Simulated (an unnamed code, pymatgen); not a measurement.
## CuSnI6: diffraction from a script

Wanted: positions, intensities and indices of the lines of CuSnI6. The structure is made up (other elements in a known structure type) and was relaxed with DFT (PBE) in that symmetry; it need not be stable.

Library: pymatgen 2026.9.24; kinematic powder X-ray diffraction, neutral independent atoms without anomalous dispersion, Lorentz-polarisation factor of an unpolarised beam without monochromator.

## Run 1: Co Kα (mean) X-rays, λ = 1.79026 Å

sample.cif:

```cif
data_sample
_cell_length_a 7.37742
_cell_length_b 7.37742
_cell_length_c 19.23411
_cell_angle_alpha 90.0000
_cell_angle_beta 90.0000
_cell_angle_gamma 120.0000
_space_group_name_H-M_alt 'R-3'
_space_group_IT_number 148
loop_
_space_group_symop_operation_xyz
  'x,y,z'
  '-x,-y,-z'
  '-y,x-y,z'
  'y,-x+y,-z'
  '-x+y,-x,z'
  'x-y,x,-z'
  'x+666667/1000000,y+333333/1000000,z+333333/1000000'
  '-x+666667/1000000,-y+333333/1000000,-z+333333/1000000'
  '-y+666667/1000000,x-y+333333/1000000,z+333333/1000000'
  'y+666667/1000000,-x+y+333333/1000000,-z+333333/1000000'
  '-x+y+666667/1000000,-x+333333/1000000,z+333333/1000000'
  'x-y+666667/1000000,x+333333/1000000,-z+333333/1000000'
  'x+333333/1000000,y+666667/1000000,z+666667/1000000'
  '-x+333333/1000000,-y+666667/1000000,-z+666667/1000000'
  '-y+333333/1000000,x-y+666667/1000000,z+666667/1000000'
  'y+333333/1000000,-x+y+666667/1000000,-z+666667/1000000'
  '-x+y+333333/1000000,-x+666667/1000000,z+666667/1000000'
  'x-y+333333/1000000,x+666667/1000000,-z+666667/1000000'
loop_
_atom_site_label
_atom_site_type_symbol
_atom_site_fract_x
_atom_site_fract_y
_atom_site_fract_z
_atom_site_occupancy
  I1 I 0.31944 0.34447 0.08654 1
  Sn1 Sn 0.000000 0.000000 0.000000 1
  Cu1 Cu 0.333333 0.666667 0.166667 1
```

Contents of run.py:

```python
from pymatgen.analysis.diffraction.xrd import ATOMIC_SCATTERING_PARAMS, XRDCalculator
from pymatgen.core import Structure

# the library's third Sn coefficient (2.118) makes f(Sn) 14 % too large; refitted to Waasmaier-Kirfel values
ATOMIC_SCATTERING_PARAMS["Sn"][2][0] = 2.78
s = Structure.from_file("sample.cif")
print(s.composition.formula, "|", len(s), "sites | density %.3f g/cm^3" % s.density)
calc = XRDCalculator(wavelength="CoKa", debye_waller_factors={"I": 0.64, "Sn": 0.58, "Cu": 0.78})
pat = calc.get_pattern(s, two_theta_range=(5, 50))
print("two_theta,d_spacing,intensity,reflections")
for tt, d, i, hkls in zip(pat.x, pat.d_hkls, pat.y, pat.hkls):
    if i < 0.1:
        continue
    print(f"{tt:.3f},{d:.4f},{i:.2f}," + " ".join("(" + " ".join(map(str, h["hkl"])) + ")x%d" % h["multiplicity"] for h in hkls))
```

```console
$ python run.py
```

```text
Cu3 Sn3 I18 | 24 sites | density 5.185 g/cm^3
two_theta,d_spacing,intensity,reflections
16.979,6.0633,0.24,(1 0 -1 1)x12
19.367,5.3217,25.40,(1 0 -1 2)x12
26.946,3.8420,3.82,(1 0 -1 4)x12
28.088,3.6887,5.85,(2 -1 -1 0)x6
31.521,3.2956,0.69,(1 0 -1 5)x12
32.429,3.2057,12.68,(0 0 0 6)x2
32.516,3.1973,100.00,(2 -1 -1 3)x12
33.004,3.1513,1.09,(2 0 -2 1)x12
34.347,3.0316,0.61,(2 0 -2 2)x12
39.316,2.6608,6.26,(2 0 -2 4)x12
41.540,2.5242,0.45,(1 0 -1 7)x12
43.424,2.4196,33.80,(2 -1 -1 6)x12
43.874,2.3960,2.36,(3 -1 -2 1)x24
44.939,2.3421,3.27,(3 -1 -2 2)x24
46.881,2.2502,0.76,(1 0 -1 8)x12
49.013,2.1580,3.60,(3 -1 -2 4)x24
49.524,2.1371,0.42,(0 0 0 9)x2
49.709,2.1297,28.98,(3 0 -3 0)x6
```

It took 2 s on 4 threads of Arm Neoverse N1 (shared host), peak memory 0.2 GiB.

18 lines are printed; the strongest is 113 at 32.52° (d = 3.197 Å).

## Run 2

run.py:

```python
from pymatgen.analysis.diffraction.xrd import ATOMIC_SCATTERING_PARAMS, XRDCalculator
from pymatgen.io.cif import CifParser

# the library's third Sn coefficient (2.118) makes f(Sn) 14 % too large; refitted to Waasmaier-Kirfel values
ATOMIC_SCATTERING_PARAMS["Sn"][2][0] = 2.78
s = CifParser("sample.cif", occupancy_tolerance=1.01).parse_structures(primitive=False)[0]
print(s.composition.formula, "|", len(s), "sites | density %.3f g/cm^3" % s.density)
calc = XRDCalculator(wavelength="CuKa", debye_waller_factors={"I": 0.0089, "Sn": 0.007, "Cu": 0.011})
pat = calc.get_pattern(s, two_theta_range=(5, 45))
print("two_theta,d_spacing,intensity,reflections")
for tt, d, i, hkls in zip(pat.x, pat.d_hkls, pat.y, pat.hkls):
    if i < 0.5:
        continue
    print(f"{tt:.3f},{d:.4f},{i:.2f}," + " ".join("(" + " ".join(map(str, h["hkl"])) + ")x%d" % h["multiplicity"] for h in hkls))
```

```console
$ python run.py
```

```text
Cu3 Sn3 I18 | 24 sites | density 5.185 g/cm^3
two_theta,d_spacing,intensity,reflections
16.659,5.3217,24.46,(1 0 -1 2)x12
23.151,3.8420,3.75,(1 0 -1 4)x12
24.127,3.6887,5.76,(2 -1 -1 0)x6
27.057,3.2956,0.68,(1 0 -1 5)x12
27.830,3.2057,12.68,(0 0 0 6)x2
27.905,3.1973,100.00,(2 -1 -1 3)x12
28.320,3.1513,1.08,(2 0 -2 1)x12
29.463,3.0316,0.62,(2 0 -2 2)x12
33.683,2.6608,6.42,(2 0 -2 4)x12
37.158,2.4196,35.26,(2 -1 -1 6)x12
37.538,2.3960,2.45,(3 -1 -2 1)x24
38.435,2.3421,3.43,(3 -1 -2 2)x24
40.071,2.2502,0.81,(1 0 -1 8)x12
41.862,2.1580,3.85,(3 -1 -2 4)x24
42.445,2.1297,31.03,(3 0 -3 0)x6
44.288,2.0452,1.34,(3 -1 -2 5)x24
```

Run time: 2 s on 4 threads of Arm Neoverse N1, on a shared host, peak memory 0.2 GiB.

What went wrong?

The fault: U values given where B is asked. The program takes B = 8π²U, about 79 times U, so these values damp almost nothing and high-angle lines come out too strong. This output isn't the pattern of the compound under the conditions meant.

**Reading.** The cell of run 1 is trigonal, R-3. All indices obey -h+k+l=3n, so the lattice is rhombohedrally centred (R). The space group sets no further condition on zones or rows. Absences alone leave R3, R-3, R32, R3m and R-3m; intensities must choose among them. pymatgen writes hexagonal indices with four numbers and prints one member of each family of equal d, which need not be the member that the centring allows; its multiplicities count absent members too.

[Logs are printed without paths, hosts, clocks, repeated set-up lines and the standing remarks that a program may print on its own settings, such as how far it seeks lower states.]

[A formula made up here can match a known compound.]
